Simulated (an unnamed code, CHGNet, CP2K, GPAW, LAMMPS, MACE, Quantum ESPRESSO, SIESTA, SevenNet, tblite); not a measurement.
# Water on Al(100) at 300 K (96 atoms) in SIESTA, part 2 of 2

Wanted: SIESTA inputs and outputs for water on Al(100) at 300 K (96 atoms), checked against a plane-wave reference.

Program: SIESTA 5.4.2; the method stands at each step. Banners, paths, timers and routine set-up lines are dropped from the logs unmarked, and long logs keep their key lines alone; longer cuts are marked. The potentials were converted by us to PSML.

So far. Step 3 (PBE, SZ, shift 0.01 Ry, mesh 500 Ry): Against the first run (31 %), the force difference from the reference is 411 %, with 264 basis functions against 928: the smaller basis costs accuracy. Step 4 (PBE, DZP, shift 0.04 Ry, mesh 500 Ry): Against the first run (31 %), the force difference from the reference is 36 %.

## 5. OptB88-vdW, PBE potentials, DZP, shift 0.01 Ry, mesh 500 Ry

Method: Kohn-Sham DFT, optB88-vdW, PseudoDojo 0.4.1 norm-conserving pseudopotentials (converted to PSML), numerical atomic orbitals (DZP), diagonalisation.

Contents of input.fdf:

```
SystemLabel cell
NumberOfAtoms 96
NumberOfSpecies 3
%block ChemicalSpeciesLabel
  1 13 Al
  2 8 O
  3 1 H
%endblock ChemicalSpeciesLabel
LatticeConstant 1.0 Ang
%block LatticeVectors
  8.59135 0.00000 0.00000
  0.00000 8.59135 0.00000
  0.00000 0.00000 16.80510
%endblock LatticeVectors
PAO.BasisSize DZP
PAO.EnergyShift 0.01 Ry
XC.Functional VDW
XC.Authors KBM
MeshCutoff 500 Ry
%block kgrid_Monkhorst_Pack
  1 0 0 0.0
  0 1 0 0.0
  0 0 1 0.0
%endblock kgrid_Monkhorst_Pack
SolutionMethod diagon
OccupationFunction FD
ElectronicTemperature 580 K
SCF.Mixer.Method Pulay
SCF.Mixer.Weight 0.05
SCF.Mixer.History 8
SCF.Mix Hamiltonian
MaxSCFIterations 300
SCF.DM.Tolerance 1e-04
SCF.H.Tolerance 1.0e-3 eV
WriteForces T
Write.HirshfeldPop T
Write.VoronoiPop T
Write.DM F
Write.H F
XML.Write F
AtomicCoordinatesFormat Fractional
%block AtomicCoordinatesAndAtomicSpecies
[... 96 atom lines left out: the same atoms as in the first run ...]
%endblock AtomicCoordinatesAndAtomicSpecies
```

Command:

```
> OMP_NUM_THREADS=1 mpirun -np 4 siesta < input.fdf > output.txt
```

Output:

```text
Version         : 5.4.2
reinit: System Name:
reinit: System Label: cell
initatom: Reading input for the pseudopotentials and atomic orbitals ----------
Species number:   1 Atomic number:   13 Label: Al
Species number:   2 Atomic number:    8 Label: O
Species number:   3 Atomic number:    1 Label: H
Ground state valence configuration (from tables):   3s02  3p01  3d00  4f00
Ground state valence configuration (from tables):   2s02  2p04  3d00  4f00
Ground state valence configuration (from tables):   1s01  2p00  3d00  4f00
---- Processing specs for species: Al
GGA--PBE XC_GGA_X_PBE--XC_GGA_C_PBE pb
---- Processing specs for species: O
GGA--PBE XC_GGA_X_PBE--XC_GGA_C_PBE pb
---- Processing specs for species: H
GGA--PBE XC_GGA_X_PBE--XC_GGA_C_PBE pb
[... lines left out ...]
Total number of electrons:   268.000000
[... lines left out ...]
stepf: Fermi-Dirac step function
        iscf     Eharris(eV)        E_KS(eV)     FreeEng(eV)     dDmax    Ef(eV) dHmax(eV)
[... lines left out ...]
SCF Convergence by DM+H criterion
[... lines left out ...]
SCF cycle converged after 20 iterations
[... lines left out ...]
   Max    1.473240
[... lines left out ...]
   Max    1.473240    constrained
Stress tensor Voigt[x,y,z,yz,xz,xy] (kbar):       -7.34       -7.31       -4.12       -4.60       -1.25       -2.91
[... lines left out ...]
siesta: Etot    =    -11939.734991
siesta: FreeEng =    -11940.097317
siesta: Final energy (eV):
siesta:  Band Struct. =   -3266.743622
siesta:       Kinetic =    7476.060150
siesta:       Hartree =    5906.774473
siesta:         Exch. =   -3357.763746
siesta:         Corr. =    -401.340801
siesta:   Exch.-corr. =   -3759.104547
siesta:  Ion-electron =  -18453.332097
siesta:       Ion-ion =   -3110.132970
siesta:         Total =  -11939.734991
siesta:         Fermi =      -4.010371
siesta: Stress tensor (static) (eV/Ang**3):
siesta:    -0.004582   -0.001816   -0.000783
siesta:    -0.001816   -0.004561   -0.002870
siesta:    -0.000783   -0.002870   -0.002570
siesta: Cell volume =       1240.406191 Ang**3
siesta: Pressure (static):
siesta:                Solid            Molecule  Units
siesta:           0.00004252          0.00032900  Ry/Bohr**3
siesta:           0.00390422          0.03020719  eV/Ang**3
siesta:           6.25525028         48.39724749  kBar
    Orbital volume contribution        =          57.287715 eV
    (Free)E + p_basis*V_orbitals       =      -11882.809601 eV
    (Free)Eharris+ p_basis*V_orbitals  =      -11882.809680 eV
Hirshfeld Atomic Populations:
Atom #   charge [q] valence [e]  Species
     1    -0.001780    3.001780  Al
     2    -0.006343    3.006343  Al
     3     0.012393    2.987607  Al
[...]
37    -0.181022    6.181022  O
    38     0.076575    0.923425  H
    39     0.097894    0.902106  H
    40    -0.166049    6.166049  O
    41     0.068351    0.931649  H
[...]
43    -0.184120    6.184120  O
[...]
--------------------
 Total    -0.000006
Voronoi Atomic Populations:
Atom #   charge [q] valence [e]  Species
[...]
35     0.007677    2.992323  Al
    36     0.014913    2.985087  Al
[...]
91    -0.164560    6.164560  O
[...]
94    -0.194149    6.194149  O
    95     0.069711    0.930289  H
    96     0.083500    0.916500  H
--------------------
 Total    -0.000006
```

Against the reference:

* r.m.s. force component: 0.434 eV/Å
* r.m.s. difference of force components: 212.1 meV/Å
* longest difference of force vectors: 546.1 meV/Å
* force difference over r.m.s. force: 39.32 %
* slope of forces against the reference's: 0.7465
* correlation of force components: 0.9276
* pressure: 0.6255 GPa
* pressure difference: 0.9672 GPa

Against the first run (31 %), the force difference from the reference is 39 %; the model has changed, so this is no error of the program alone.

The run ends at a pressure of 0.63 GPa, with forces up to 1.6 eV/Å.

## 6. PBE, DZP, shift 0.01 Ry, mesh 150 Ry

Method: Kohn-Sham DFT, PBE, PseudoDojo 0.4.1 norm-conserving pseudopotentials (converted to PSML), numerical atomic orbitals (DZP), diagonalisation.

Edit input.fdf of step 5 so:

```diff
@@ -16,5 +16,5 @@
 PAO.EnergyShift 0.01 Ry
-XC.Functional VDW
-XC.Authors KBM
-MeshCutoff 500 Ry
+XC.Functional GGA
+XC.Authors PBE
+MeshCutoff 150 Ry
 %block kgrid_Monkhorst_Pack
```

Command:

```
> OMP_NUM_THREADS=1 siesta < input.fdf > output.txt
```

Output:

```text
Version         : 5.4.2
reinit: System Name:
reinit: System Label: cell
initatom: Reading input for the pseudopotentials and atomic orbitals ----------
Species number:   1 Atomic number:   13 Label: Al
Species number:   2 Atomic number:    8 Label: O
Species number:   3 Atomic number:    1 Label: H
Ground state valence configuration (from tables):   3s02  3p01  3d00  4f00
Ground state valence configuration (from tables):   2s02  2p04  3d00  4f00
Ground state valence configuration (from tables):   1s01  2p00  3d00  4f00
---- Processing specs for species: Al
[... lines left out ...]
        iscf     Eharris(eV)        E_KS(eV)     FreeEng(eV)     dDmax    Ef(eV) dHmax(eV)
[... lines left out ...]
SCF Convergence by DM+H criterion
[... lines left out ...]
SCF cycle converged after 20 iterations
[... lines left out ...]
   Max    1.531402
[... lines left out ...]
   Max    1.531402    constrained
Stress tensor Voigt[x,y,z,yz,xz,xy] (kbar):        4.58        4.59       11.70       -4.56       -1.08       -3.01
[... lines left out ...]
siesta: FreeEng =    -11880.939841
[... lines left out ...]
siesta:         Fermi =      -3.981895
[... lines left out ...]
siesta:    -0.001880    0.002868   -0.002848
siesta:    -0.000674   -0.002847    0.007304
siesta: Cell volume =       1240.406191 Ang**3
siesta: Pressure (static):
siesta:                Solid            Molecule  Units
siesta:          -0.00004730          0.00026346  Ry/Bohr**3
siesta:          -0.00434255          0.02418970  eV/Ang**3
siesta:          -6.95753883         38.75616848  kBar
    Orbital volume contribution        =          56.707900 eV
    (Free)E + p_basis*V_orbitals       =      -11824.231941 eV
    (Free)Eharris+ p_basis*V_orbitals  =      -11824.231869 eV
Hirshfeld Atomic Populations:
Atom #   charge [q] valence [e]  Species
     1     0.000747    2.999253  Al
     2    -0.004955    3.004955  Al
     3     0.014506    2.985494  Al
[...]
37    -0.181300    6.181300  O
    38     0.075292    0.924708  H
    39     0.097729    0.902271  H
    40    -0.165866    6.165866  O
    41     0.066110    0.933890  H
[...]
43    -0.184212    6.184212  O
[...]
--------------------
 Total    -0.000034
Voronoi Atomic Populations:
Atom #   charge [q] valence [e]  Species
[...]
35     0.005756    2.994244  Al
    36     0.025746    2.974254  Al
[...]
91    -0.161926    6.161926  O
[...]
94    -0.190573    6.190573  O
    95     0.065881    0.934119  H
    96     0.079759    0.920241  H
--------------------
 Total    -0.000033
```

Numbers from this run, and their distance from the reference:

- r.m.s. force component: 0.4649 eV/Å
- r.m.s. difference of force components: 172.7 meV/Å
- longest difference of force vectors: 525.1 meV/Å
- force difference over r.m.s. force: 32.02 %
- slope of forces against the reference's: 0.8202
- correlation of force components: 0.9516
- pressure: -0.6958 GPa
- pressure difference: -0.3541 GPa
- energy less the same-level run's: 1.44 meV/atom
- r.m.s. force difference from the same-level run: 23.44 meV/Å

This is a coarse setting, run to see what it loses.

Against the first run (31 %), the force difference from the reference is 32 %: the change moves forces by 23 meV/Å r.m.s., so most of the difference comes from elsewhere.

## 7. The ladder

Differences are against the plane-wave reference, forces as r.m.s. over components; share is that over the reference's r.m.s. force, slope the least-squares factor from reference forces to these. Total energies of different programs have different zeros and aren't compared.

| run | Δ force, r.m.s. (meV/Å) | share (%) | slope | Δ pressure (GPa) |
| --- | --- | --- | --- | --- |
| reference | - | - | - | - |
| SIESTA PBE, DZP, shift 0.01 Ry, mesh 500 Ry | 169 | 31.4 | 0.824 | -0.347 |
| SIESTA PBE, SZ, shift 0.01 Ry, mesh 500 Ry (coarse) | 2219 | 411 | -1.488 | 11.2 |
| SIESTA PBE, DZP, shift 0.04 Ry, mesh 500 Ry (coarse) | 193 | 35.7 | 0.920 | -3.08 |
| SIESTA optB88-vdW, PBE potentials, DZP, shift 0.01 Ry, mesh 500 Ry | 212 | 39.3 | 0.747 | 0.967 |
| SIESTA PBE, DZP, shift 0.01 Ry, mesh 150 Ry (coarse) | 173 | 32.0 | 0.820 | -0.354 |

Rows marked coarse were listed beforehand as settings not expected to be converged; some can still land near the reference.

Mean charges by element (e), by run and scheme:

| run | scheme | Al | O | H |
| --- | --- | --- | --- | --- |
| reference | Löwdin | +0.03 | -0.67 | +0.38 |
| SIESTA PBE, DZP, shift 0.01 Ry, mesh 500 Ry | Hirshfeld | 0.00 | -0.17 | +0.09 |
| SIESTA optB88-vdW, PBE potentials, DZP, shift 0.01 Ry, mesh 500 Ry | Hirshfeld | 0.00 | -0.17 | +0.09 |

The reference's Löwdin charges lack the electrons that the projection spills, 0.031 e an atom on average.

Within one program, basis, potentials and functional, energies share a zero. Each run against its twin at the usual cutoff or grid and solver:

| run | twin | Δ energy (meV/atom) | Δ force, r.m.s. (meV/Å) |
| --- | --- | --- | --- |
| SIESTA PBE, DZP, shift 0.01 Ry, mesh 150 Ry | DZP, shift 0.01 Ry, mesh 500 Ry | 1.44 | 23.4 |

## 8. Outcome

```
nearest in forces : SIESTA PBE, DZP, shift 0.01 Ry, mesh 500 Ry, 31 %
```

In words: The PBE run in local orbitals, coarse settings apart, differs by 31 % (SIESTA PBE, DZP, shift 0.01 Ry, mesh 500 Ry); basis, grid and potentials can all enter. Rows with another functional or a dispersion term differ by 39 % (SIESTA optB88-vdW, PBE potentials, DZP, shift 0.01 Ry, mesh 500 Ry), which mixes the change of model with differences of basis and potentials, some of them made for another functional. Runs with settings chosen to be coarse differ by 32 % (SIESTA PBE, DZP, shift 0.01 Ry, mesh 150 Ry) to 411 % (SIESTA PBE, SZ, shift 0.01 Ry, mesh 500 Ry), their programs' other errors included. In SIESTA PBE, DZP, shift 0.01 Ry, mesh 500 Ry the difference has nearly one length on every H (0.35 eV/Å) and points along its bond, outwards: this method prefers longer bonds, and stiff bonds to hydrogen turn a small shift into a large force. In pressure, SIESTA PBE, SZ, shift 0.01 Ry, mesh 500 Ry misses by +11.2 GPa, at the same functional. Charges hang on scheme and program or settings: among these rows the mean for O runs from -0.67 to -0.17 e. With short bonds to hydrogen, sets of potentials differ among themselves by several per cent in forces even at converged cutoffs, so the reference isn't exact here either. The network of contacts between molecules at the start is that of the classical potential that made the cell, and needn't be the one that DFT or experiment would give. The reference's PBE has no dispersion term, which matters for the binding between molecules or layers. The electronic-structure runs sample only Γ, in a cell whose shortest periodic width is 9 Å, which is coarse for a cell with partly filled levels.

[Also dropped from logs without a mark: logging warnings of Python, and SIESTA's first energy breakdown and zero terms.]

[Logs are printed without paths, hosts, clocks, repeated set-up lines and the standing remarks that a program may print on its own settings, such as how far it seeks lower states.]

[Hosts, paths, dates, database ids (printed as entryN), source tags and the programs' standing remarks are cut or masked in the printed files.]

[This study's Quantum ESPRESSO runs used version 7.5.]
